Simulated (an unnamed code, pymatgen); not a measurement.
## Simulating diffraction from GaAs₂Pb

Aim: the powder lines of GaAs2Pb, from the structure by a short script. A made-up structure: cell and coordinates come from a r2SCAN relaxation of a made-up starting structure.

Library: pymatgen 2026.9.24; kinematic powder X-ray diffraction, neutral independent atoms without anomalous dispersion, Lorentz-polarisation factor of an unpolarised beam without monochromator. For the neutron runs: kinematic powder neutron diffraction, constant wavelength, bound coherent scattering lengths of natural elements, Lorentz factor 1/(sin² θ cos θ), nuclear scattering alone.

## Run 1: Cu Kα (mean) X-rays, λ = 1.54184 Å

Contents of sample.cif:

```cif
data_sample
_cell_length_a 6.18613
_cell_length_b 6.18613
_cell_length_c 11.86073
_cell_angle_alpha 90.0000
_cell_angle_beta 90.0000
_cell_angle_gamma 90.0000
_space_group_name_H-M_alt 'I-42d'
_space_group_IT_number 122
loop_
_space_group_symop_operation_xyz
  'x,y,z'
  'y,-x,-z'
  '-x,-y,z'
  '-y,x,-z'
  'x,-y+1/2,-z+1/4'
  'y,x+1/2,z+1/4'
  '-x,y+1/2,-z+1/4'
  '-y,-x+1/2,z+1/4'
  'x+1/2,y+1/2,z+1/2'
  'y+1/2,-x+1/2,-z+1/2'
  '-x+1/2,-y+1/2,z+1/2'
  '-y+1/2,x+1/2,-z+1/2'
  'x+1/2,-y,-z+3/4'
  'y+1/2,x,z+3/4'
  '-x+1/2,y,-z+3/4'
  '-y+1/2,-x,z+3/4'
loop_
_atom_site_label
_atom_site_type_symbol
_atom_site_fract_x
_atom_site_fract_y
_atom_site_fract_z
_atom_site_occupancy
  Pb1 Pb 0.500000 0.000000 0.250000 1
  As1 As 0.250000 0.69811 0.37500 1
  Ga1 Ga 0.000000 0.500000 0.250000 1
```

run.py:

```python
from pymatgen.analysis.diffraction.xrd import XRDCalculator
from pymatgen.core import Structure

s = Structure.from_file("sample.cif")
print(s.composition.formula, "|", len(s), "sites | density %.3f g/cm^3" % s.density)
calc = XRDCalculator(wavelength="CuKa", debye_waller_factors={"Pb": 0.65, "As": 0.72, "Ga": 0.69})
pat = calc.get_pattern(s, two_theta_range=(5, 55))
from math import pi
print("  2theta        Q        d        I  hkl")
for tt, d, i, hkls in zip(pat.x, pat.d_hkls, pat.y, pat.hkls):
    if i >= 0.1:
        print(f"{tt:8.3f} {2 * pi / d:8.4f} {d:8.4f} {i:8.2f}  " + " ".join("(" + " ".join(map(str, h["hkl"])) + ")x%d" % h["multiplicity"] for h in hkls))
```

```console
$ python run.py
```

```text
Ga4 As8 Pb4 | 16 sites | density 6.245 g/cm^3
  2theta        Q        d        I  hkl
  16.160   1.1455   5.4849    12.12  (1 0 1)x8
  25.300   1.7849   3.5202   100.00  (1 1 2)x8
  26.761   1.8861   3.3313    11.93  (1 0 3)x8
  28.865   2.0314   3.0931     6.88  (2 0 0)x4
  30.139   2.1190   2.9652     2.42  (0 0 4)x2
  32.652   2.2911   2.7425     0.13  (2 0 2)x8
  33.254   2.3321   2.6942    15.85  (2 1 1)x16
  39.767   2.7720   2.2667     4.16  (2 1 3)x16
  40.738   2.8368   2.2149     3.91  (1 0 5)x8
  41.278   2.8728   2.1871    21.57  (2 2 0)x4
  42.220   2.9354   2.1405    43.57  (2 0 4)x8
  44.602   3.0928   2.0316     5.31  (3 0 1)x8
  46.418   3.2119   1.9562     0.17  (3 1 0)x8
  49.035   3.3821   1.8578    29.01  (3 1 2)x16
  49.879   3.4366   1.8283     0.15  (3 0 3)x8
  50.676   3.4880   1.8014    14.18  (1 1 6)x8
  50.694   3.4891   1.8008     2.05  (2 1 5)x16
  51.952   3.5697   1.7601     3.33  (2 2 4)x8
  54.002   3.7002   1.6980     0.75  (3 2 1)x16
```

It took 1.3 s on 4 threads of Arm Neoverse V1, with other jobs on the host, peak memory 0.16 GiB.

19 lines are printed; the strongest is 112 at 25.30° (d = 3.520 Å).

## Run 2: neutrons of λ = 1.909 Å

run.py:

```python
from pymatgen.analysis.diffraction.neutron import NDCalculator
from pymatgen.core import Lattice, Structure

s = Structure.from_spacegroup(
    "I-42d", Lattice.tetragonal(6.18613, 11.86073),
    ["Pb", "As", "Ga"],
    [[0.5, 0, 0.25],
     [0.25, 0.69811, 0.375],
     [0, 0.5, 0.25]], tol=1e-3)
print(s.composition.formula, "|", len(s), "sites | density %.3f g/cm^3" % s.density)
calc = NDCalculator(wavelength=1.909, debye_waller_factors={"Pb": 0.46, "As": 0.73, "Ga": 0.63})
pat = calc.get_pattern(s, two_theta_range=(0, 55))
print("2theta      d       I   hkl x multiplicity")
for tt, d, i, hkls in zip(pat.x, pat.d_hkls, pat.y, pat.hkls):
    if i >= 0.5:
        print("%7.3f %7.4f %7.2f  " % (tt, d, i) + " ".join("(" + " ".join(map(str, h["hkl"])) + ")x%d" % h["multiplicity"] for h in hkls))
```

```console
$ python run.py
```

```text
Ga4 As8 Pb4 | 16 sites | density 6.245 g/cm^3
2theta      d       I   hkl x multiplicity
 31.465  3.5202  100.00  (1 1 2)x8
 33.300  3.3313    2.71  (1 0 3)x8
 35.949  3.0931    2.19  (2 0 0)x4
 37.556  2.9652    0.54  (0 0 4)x2
 41.499  2.6942    7.92  (2 1 1)x16
 49.808  2.2667    3.14  (2 1 3)x16
 51.055  2.2149    1.25  (1 0 5)x8
 51.751  2.1871   33.72  (2 2 0)x4
 52.965  2.1405   71.30  (2 0 4)x8
```

Time and hardware: 1.3 s on 4 threads of Arm Neoverse V1, with other jobs on the host, peak memory 0.16 GiB.

9 lines are printed; the strongest is 112 at 31.46° (d = 3.520 Å).

**Reading.** The cell of run 1 is tetragonal, I-42d. All indices obey h+k+l=2n, so the lattice is body-centred (I). Further conditions: hhl: 2h+l=4n (conditions on zones mark glide planes, those on rows screw axes). Absences alone leave I4_1md and I-42d; intensities must choose among them.

[Logs are printed without paths, hosts, clocks, repeated set-up lines and the standing remarks that a program may print on its own settings, such as how far it seeks lower states.]

[A formula made up here can match a known compound.]
